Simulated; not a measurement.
**SnSe2/SnSe2/SnSe2 (1T multilayer): the gap up the ladder of methods**

Aim: the gap of SnSe2/SnSe2/SnSe2 (1T multilayer) at several levels of theory on one structure, with the time that each takes.

Calculated with an electronic-structure code; density functionals, hybrids and G0W0, plane waves, PAW.

This is a report of a sequence of runs, with most program output left out.

In doubt: masses and optical values from hybrid runs of this build are listed as unsure (step 6), which bears on the screening that GW takes from such a start.

### Step 1. Set-up

The cell holds 9 atoms: 3 Sn and 6 Se. Its edges and angles: a = 3.839 Å, b = 3.839 Å, c = 53.500 Å, α = 90.0°, β = 90.0°, γ = 120.0°. It derives from Se2Sn1. Regions: layer 1 (SnSe2), 3 atoms (1 Sn and 2 Se); layer 2 (SnSe2), 3 atoms (1 Sn and 2 Se); layer 3 (SnSe2), 3 atoms (1 Sn and 2 Se). Vacuum lies along c.

The structure was relaxed with PBE-D3(BJ). At the settings of the band run the largest force is still 0.10 eV/Å. The runs that relaxed it are not among those shown. The Coulomb interaction is cut off across the vacuum.

The logs state that the PAW files were generated under PBE.

### Step 2. PBE on the 6×6×1 mesh

Levels along a band path and on the mesh show where this functional puts the band edges.

This step: DFT, PBE, plane waves, PAW; PAW set soft_1.

input.yaml reads:

```yaml
crystal:
  lattice:
    - [3.839242857, 0.0, 0.0]
    - [-1.9196214285, 3.3248818455, 0.0]
    - [0.0, 0.0, 53.5]
  atoms:
    - { symbol: Sn, position: [0.0, 0.0, 0.3879636365] }
    - { symbol: Se, position: [0.3333333333, 0.6666666667, 0.4177533485] }
    - { symbol: Se, position: [0.6666666667, 0.3333333333, 0.3581780851] }
    - { symbol: Sn, position: [0.0, 0.0, 0.5] }
    - { symbol: Se, position: [0.3333333333, 0.6666666667, 0.5297559054] }
    - { symbol: Se, position: [0.6666666667, 0.3333333333, 0.4702440946] }
    - { symbol: Sn, position: [0.0, 0.0, 0.6120363635] }
    - { symbol: Se, position: [0.3333333333, 0.6666666667, 0.6418219149] }
    - { symbol: Se, position: [0.6666666667, 0.3333333333, 0.5822466515] }
  periodic: [true, true, false]
kpoints:
  mp_grid: { grid: [6, 6, 1] }
  band_path:
    path:
      - [0, 0, 0]
      - [0.5, 0, 0]
      - [0.3333333333333, 0.3333333333333, 0]
      - [0, 0, 0]
    npoints: 10
hamiltonian:
  xc: pbe
  pseudopotentials: { kind: paw, paw: { folder: soft_1 } }
scf:
  occupations: { method: fermi_dirac, width: 0.02 }
  n_extra_bands: 7
output:
  eigenvalues: true
  forces: true
  stress: true
  write_density: true
  write_potential: true
  elf: true
  volumetric_format: npy
```

The run is started by

```console
$ dft run input.yaml --threads 3 --pin off --max-ram 92160MiB --backend cuda --events-out ev --progress --plain --runs-dir out --devices 1 --max-vram 13GiB
```

Run time: 10 s. Hardware: 1 × NVIDIA H100 80GB HBM3 (shared by 6 runs) with 3 threads of AMD EPYC 7R13 (Zen 3), shared host; peak memory 1.3 GiB.

This step gave:

- filled bands: 69
- gap: 0.6446 eV
- valence top at: k = (0.100, 0.100, 0.000)
- conduction bottom at: M
- least direct gap: 0.9270 eV
- cell height: 53.50 Å
- thickness between outer atoms: 15.17 Å
- ionisation potential (top face): 5.888 eV
- electron affinity (top face): 5.243 eV

Over mesh and path the gap is 0.645 eV, from k = (0.100, 0.100, 0.000) to k = (0.500, 0.000, 0.000). The least direct gap found is 0.927 eV, at k = (0.450, 0.000, 0.000).

### Step 3. PBE+SOC on the 6×6×1 mesh

This run has two-component orbitals with spin-orbit coupling.

This step: DFT, PBE with spin-orbit coupling, plane waves, PAW; PAW set soft_1.

input.yaml, as its differences from that of step 2:

```diff
@@ -20,13 +20,17 @@
     path:
-      - [0, 0, 0]
-      - [0.5, 0, 0]
-      - [0.3333333333333, 0.3333333333333, 0]
-      - [0, 0, 0]
-    npoints: 10
+      - [0.0, 0.0, 0.0]
+      - [0.5, 0.0, 0.0]
+      - [0.3333333333, 0.3333333333, 0.0]
+      - [0.1, 0.1, 0.0]
+      - [0.45, 0.0, 0.0]
+    npoints: 1
 hamiltonian:
   xc: pbe
-  pseudopotentials: { kind: paw, paw: { folder: soft_1 } }
+  pseudopotentials: { kind: paw_fr, paw: { folder: soft_1 } }
 scf:
   occupations: { method: fermi_dirac, width: 0.02 }
-  n_extra_bands: 7
+  n_extra_bands: 14
+magnetization:
+  noncollinear: true
+  spin_orbit: true
 output:
@@ -35,5 +39 @@
   stress: true
-  write_density: true
-  write_potential: true
-  elf: true
-  volumetric_format: npy
```

Elapsed: 22 s, on 1 × NVIDIA H100 80GB HBM3 (shared by 6 runs) with 3 threads; peak memory 1.5 GiB; 35 s of CPU time.

This step gave:

* gap: 0.6258 eV
* valence top at: k = (0.000, 0.167, 0.000)
* conduction bottom at: M
* least direct gap: 0.9355 eV
* cell height: 53.50 Å
* thickness between outer atoms: 15.17 Å
* ionisation potential (top face): 5.851 eV
* electron affinity (top face): 5.225 eV

Over mesh and listed points the gap is 0.626 eV, from k = (0.000, 0.167, 0.000) to k = (0.500, 0.000, 0.000). The least direct gap found is 0.935 eV, at k = (0.450, 0.000, 0.000). PBE+SOC against PBE: 0.626 − 0.645 = −0.019 eV. Mesh, set of files and cutoff are the same, but the valence top lies at another k point, so this need not be the shift of one pair of states. The spin-orbit run sees mesh and listed points alone, so its gap is an upper bound: the coupling can move an edge off these points, and the change over the zone, its sign included where it is small, is not known.

### Step 4. HSE06 on the 6×6×1 mesh

HSE06 mixes in a quarter of exact exchange at short range.

This step: DFT, HSE06, plane waves, PAW; PAW set soft_1.

input.yaml, as its differences from that of step 3:

```diff
@@ -27,13 +27,12 @@
 hamiltonian:
-  xc: pbe
-  pseudopotentials: { kind: paw_fr, paw: { folder: soft_1 } }
+  xc: hse06
+  pseudopotentials: { kind: paw, paw: { folder: soft_1 } }
 scf:
-  occupations: { method: fermi_dirac, width: 0.02 }
-  n_extra_bands: 14
-magnetization:
-  noncollinear: true
-  spin_orbit: true
+  occupations: { method: fixed }
+  n_extra_bands: 7
 output:
   eigenvalues: true
-  forces: true
-  stress: true
+  write_density: true
+  write_potential: true
+  elf: true
+  volumetric_format: npy
```

The job ended after 1.9 min (1 × NVIDIA H100 80GB HBM3 (shared by 6 runs) with 3 threads; peak memory 2.5 GiB).

Numbers from this step:

| Quantity | Value |
| --- | --- |
| gap | 1.272 eV |
| valence top at | k = (0.100, 0.100, 0.000) |
| conduction bottom at | M |
| least direct gap | 1.562 eV |
| ionisation potential (top face) | 6.434 eV |
| electron affinity (top face) | 5.161 eV |
| exact-exchange fraction | 0.25 |

Over mesh and listed points the gap is 1.272 eV, from k = (0.100, 0.100, 0.000) to k = (0.500, 0.000, 0.000). The least direct gap found is 1.562 eV, at k = (0.450, 0.000, 0.000). On the 6×6×1 mesh alone the same run gives 1.297 eV, so that mesh misses an edge of HSE06: 1.297 − 1.272 = +0.025 eV. HSE06 against PBE: 1.272 − 0.645 = +0.627 eV, with the same mesh, files and cutoff, and both edges at the same k points. The program's warnings for this run: xc potential rough in thin density.

### Step 5. G0W0@PBE, 6×6×1 mesh, 908 empty bands, screening to 70 eV, PAW set soft_1 files

G0W0 replaces the xc potential by a self-energy built once from the orbitals of the start. Levels are corrected in the window of bands that the input names, at points of the mesh.

This step: G0W0 on PBE, plane waves, PAW; PAW set soft_1.

input.yaml, as its differences from that of step 4:

```diff
@@ -18,12 +18,4 @@
   mp_grid: { grid: [6, 6, 1] }
-  band_path:
-    path:
-      - [0.0, 0.0, 0.0]
-      - [0.5, 0.0, 0.0]
-      - [0.3333333333, 0.3333333333, 0.0]
-      - [0.1, 0.1, 0.0]
-      - [0.45, 0.0, 0.0]
-    npoints: 1
 hamiltonian:
-  xc: hse06
+  xc: pbe
   pseudopotentials: { kind: paw, paw: { folder: soft_1 } }
@@ -31,8 +23,8 @@
   occupations: { method: fixed }
-  n_extra_bands: 7
-output:
-  eigenvalues: true
-  write_density: true
-  write_potential: true
-  elf: true
-  volumetric_format: npy
+  convergence: { dr2_threshold: 1.0e-10 }
+gw:
+  n_empty_bands: 908
+  ecut_chi: 70.0
+  qp_bands: [v3, c3]
+  qp_kpoints: band_edges
+  screening: { model: contour_deformation }
```

Run time: 63 s. Hardware: 1 × NVIDIA H100 80GB HBM3 (shared by 6 runs) with 3 threads; peak memory 3.9 GiB; 1.8 min of CPU time.

Numbers from this step:

* bands summed: 977
* plane waves in the screening matrix: 955
* G0W0 gap over the corrected points: 1.232 eV
* k of the valence top: 0, 0.1667, 0
* k of the conduction bottom: 0, -0.5, 0
* starting gap on the mesh: 0.6848 eV
* Z at the valence top: 0.7180
* Z at the conduction bottom: 0.7424
* least direct G0W0 gap over the corrected points: 1.502 eV

Over all 7 irreducible mesh points the G0W0 gap is 1.232 eV, from k = (0.000, 0.167, 0.000) to k = (0.000, -0.500, 0.000). The PBE gap of this run on the mesh is 0.685 eV. The two states that bound the G0W0 gap lie that far apart at the start, so the correction of the gap is 1.232 − 0.685 = +0.547 eV.

### Step 6. G0W0@HSE06, 6×6×1 mesh, 422 empty bands, screening to 42 eV, PAW set soft_1 files

This step: G0W0 on HSE06, plane waves, PAW; PAW set soft_1.

input.yaml, as its differences from that of step 5:

```diff
@@ -19,3 +19,3 @@
 hamiltonian:
-  xc: pbe
+  xc: hse06
   pseudopotentials: { kind: paw, paw: { folder: soft_1 } }
@@ -23,6 +23,5 @@
   occupations: { method: fixed }
-  convergence: { dr2_threshold: 1.0e-10 }
 gw:
-  n_empty_bands: 908
-  ecut_chi: 70.0
+  n_empty_bands: 422
+  ecut_chi: 42
   qp_bands: [v3, c3]
```

Wall time 11 min (1 × NVIDIA H100 80GB HBM3 (shared by 6 runs) with 3 threads); peak memory 4 GiB; 13 min of CPU time.

Numbers from this step:

| Quantity | Value |
| --- | --- |
| bands summed | 491 |
| plane waves in the screening matrix | 393 |
| G0W0 gap over the corrected points | 1.590 eV |
| k of the valence top | 0, 0.1667, 0 |
| k of the conduction bottom | 0, -0.5, 0 |
| starting gap on the mesh | 1.297 eV |
| Z at the valence top | 0.7650 |
| Z at the conduction bottom | 0.7863 |
| least direct G0W0 gap over the corrected points | 1.887 eV |

Over all 7 irreducible mesh points the G0W0 gap is 1.590 eV, from k = (0.000, 0.167, 0.000) to k = (0.000, -0.500, 0.000). The HSE06 gap of this run on the mesh is 1.297 eV. The two states that bound the G0W0 gap lie that far apart at the start, so the correction of the gap is 1.590 − 1.297 = +0.293 eV. G0W0@HSE06 against G0W0@PBE with 977 bands: 1.590 − 1.232 = +0.358 eV. The runs also differ in empty bands (908 and 422) and screening cutoff (eV) (70.0 and 42), so how much of this comes from the start alone is not known.

### Step 7. The ladder

Each gap is the least one over the points named; times are wall times on shared hosts, not benchmarks. A G0W0 time includes the run's own self-consistent start. Runs with listed points see these and the mesh alone, so an edge that moves elsewhere is missed. Rows marked * are further runs, not shown as steps, whose inputs differ from the G0W0 step on the same start in the columns given; solver thresholds can differ too. Symmetry makes (0.500, 0.000, 0.000) and (0.000, -0.500, 0.000) one point.

| level | mesh | files, cutoff | bands summed, screening | points | gap (eV) | valence top | conduction bottom | least direct gap (eV) | time |
| --- | --- | --- | --- | --- | --- | --- | --- | --- | --- |
| PBE | 6×6×1 | soft_1 PAW, 420 eV | - | mesh and path | 0.645 | (0.100, 0.100, 0.000) | (0.500, 0.000, 0.000) | 0.927 | 10 s |
| PBE+SOC | 6×6×1 | soft_1 PAW, 420 eV | - | mesh and listed points | 0.626 | (0.000, 0.167, 0.000) | (0.500, 0.000, 0.000) | 0.935 | 22 s |
| HSE06 | 6×6×1 | soft_1 PAW, 420 eV | - | mesh and listed points | 1.272 | (0.100, 0.100, 0.000) | (0.500, 0.000, 0.000) | 1.562 | 1.9 min |
| G0W0@PBE* | 6×6×1 | soft_1 PAW, 420 eV | 432, 38 eV | all 7 irreducible mesh points | 1.213 | (0.000, 0.167, 0.000) | (0.000, -0.500, 0.000) | 1.500 | 97 s |
| G0W0@PBE | 6×6×1 | soft_1 PAW, 420 eV | 977, 70 eV | all 7 irreducible mesh points | 1.232 | (0.000, 0.167, 0.000) | (0.000, -0.500, 0.000) | 1.502 | 63 s |
| G0W0@HSE06 | 6×6×1 | soft_1 PAW, 420 eV | 491, 42 eV | all 7 irreducible mesh points | 1.590 | (0.000, 0.167, 0.000) | (0.000, -0.500, 0.000) | 1.887 | 11 min |

### Step 8. Summary of results

```json
{"PBE, over mesh and path": "0.645 eV", "PBE+SOC, over mesh and listed points": "0.626 eV", "HSE06, over mesh and listed points": "1.272 eV", "G0W0@PBE (977 bands, 6×6×1), over all 7 irreducible mesh points": "1.232 eV", "G0W0@HSE06, over all 7 irreducible mesh points": "1.590 eV", "known limits": "finite bands, screening cutoff and k mesh; no spin-orbit coupling in G0W0; screening cutoff under 40 eV in some runs"}
```

What this shows: The rows run from 0.626 eV (PBE+SOC) to 1.590 eV (G0W0@HSE06). They differ in bands and screening cutoff of G0W0 and the points over which the gap was sought as well as in level, so only pairs that share these are like for like. HSE06 against PBE: 1.272 − 0.645 = +0.627 eV, with the same mesh, files and cutoff, and both edges at the same k points. G0W0@PBE (977 bands, 6×6×1) moves the gap of its own start on the mesh by 1.232 − 0.685 = +0.547 eV, between the same two levels. Over mesh and path, PBE puts the valence top at k = (0.100, 0.100, 0.000), where no G0W0 correction was computed. The G0W0 gap over the whole zone is therefore not known from this run; at its settings it can only be equal to or under the 1.232 eV found, and no correction is carried over from another point. For the start itself the gap is 0.645 eV over mesh and path and 0.685 eV on the mesh of the G0W0 run. G0W0@HSE06 moves the gap of its own start on the mesh by 1.590 − 1.297 = +0.293 eV, between the same two levels. Over mesh and listed points, HSE06 puts the valence top at k = (0.100, 0.100, 0.000), where no G0W0 correction was computed. The G0W0 gap over the whole zone is therefore not known from this run; at its settings it can only be equal to or under the 1.590 eV found, and no correction is carried over from another point. For the start itself the gap is 1.272 eV over mesh and listed points and 1.297 eV on the mesh of the G0W0 run. What spin-orbit coupling does to the G0W0 levels was not computed, so no sum with the G0W0 gap is formed. For G0W0@PBE: from 432 bands and 38 eV to 977 bands and 70 eV the gap moves by 1.232 − 1.213 = +0.019 eV; bands and screening cutoff rise together, so their parts are not told apart. Two runs can't test a law of convergence, so the limit is not known. The other G0W0 rows are shown at one basis each (491 bands), so their distance from the limit is not known here. The G0W0 runs are scalar-relativistic. No pair of G0W0 runs that differ in the mesh alone is shown (6×6×1 is a supercell whose nearest images lie 23 Å apart), so the error from the mesh is not known here. G0W0 is shown with one set of atomic data (soft_1 PAW), so the error from the files is not known here. A screening cutoff under 40 eV is crude: G0W0@PBE with 432 bands at 38 eV.

[Paths, hosts, dates, memory and timing lines, banners, echoed tables and standing remarks are left out of the program output.]

[Logs are printed without paths, hosts, clocks, repeated set-up lines and the standing remarks that a program may print on its own settings, such as how far it seeks lower states.]

[Runs of the session that timed out or met a known fault of the program may be left out.]

[Cells called generated may have been cut or substituted from an entry of the Crystallography Open Database or the Materials Project.]

[Hosts, paths, dates, database ids (printed as entryN), source tags and the programs' standing remarks are cut or masked in the printed files.]
